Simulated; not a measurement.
# Calculated records

```json
{"subject": "Quasiparticle gap of Ga2S3 (alpha (ferroelectric) quintuple layer)", "lattice_ang": [[3.6458, 0.0, 0.0], [-1.8229, 3.1574, 0.0], [0.0, 0.0, 35.1]], "atoms": [["S", 1.0, 1.0, 0.5848], ["Ga", 0.3333, 0.6667, 0.5548], ["S", 0.3333, 0.6667, 0.4917], ["Ga", 0.6667, 0.3333, 0.4476], ["S", 1.0, 1.0, 0.4152]], "method": "G0W0 on HSE06, plane waves, PAW; PAW set soft_1 (and 1 further level or step)", "program": "unnamed code", "settings_of_one_run": "cutoff 420 eV, 6×6×1 k-mesh, PAW set soft 1, empty bands 223, screening cutoff 39 eV, screening contour deformation, QP bands (v2, c2)", "cost": "2 runs, 7.2 min in all on 4 threads of Arm Neoverse V2, shared host (the runs of this entry)", "notes": "In doubt: masses and optical values from hybrid runs of this build are listed as unsure (in some of the runs), which bears on the screening that GW takes from such a start. Values taken over the cell’s volume include its vacuum. The program’s warnings: metallic iterate. The structure was relaxed with PBE. Limits: coarse mesh for a sheet; no spin-orbit coupling. For the G0W0 step: the program’s warnings for this run: metallic iterate.", "results": {"hse06_gap_over_mesh_and_listed_points": "2.599 eV, from k = (0.150, 0.000, 0.000) to k = Γ", "g0w0_hse06_gap_over_6_of_7_irreducible_mesh_points": "3.468 eV, from k = (0.000, 0.167, 0.000) to k = Γ", "gw_settings": "6×6×1 mesh, 223 empty bands, screening to 39 eV, PAW set soft_1 files", "known_limits": "finite bands, screening cutoff and k mesh; no spin-orbit coupling in G0W0; d shells not analysed; screening cutoff under 40 eV"}}
```

[Paths, hosts, dates, memory and timing lines, banners, echoed tables and standing remarks are left out of the program output.]

[Logs are printed without paths, hosts, clocks, repeated set-up lines and the standing remarks that a program may print on its own settings, such as how far it seeks lower states.]

[Runs of the session that timed out or met a known fault of the program may be left out.]

[Cells called generated may have been cut or substituted from an entry of the Crystallography Open Database or the Materials Project.]

[Hosts, paths, dates, database ids (printed as entryN), source tags and the programs' standing remarks are cut or masked in the printed files.]
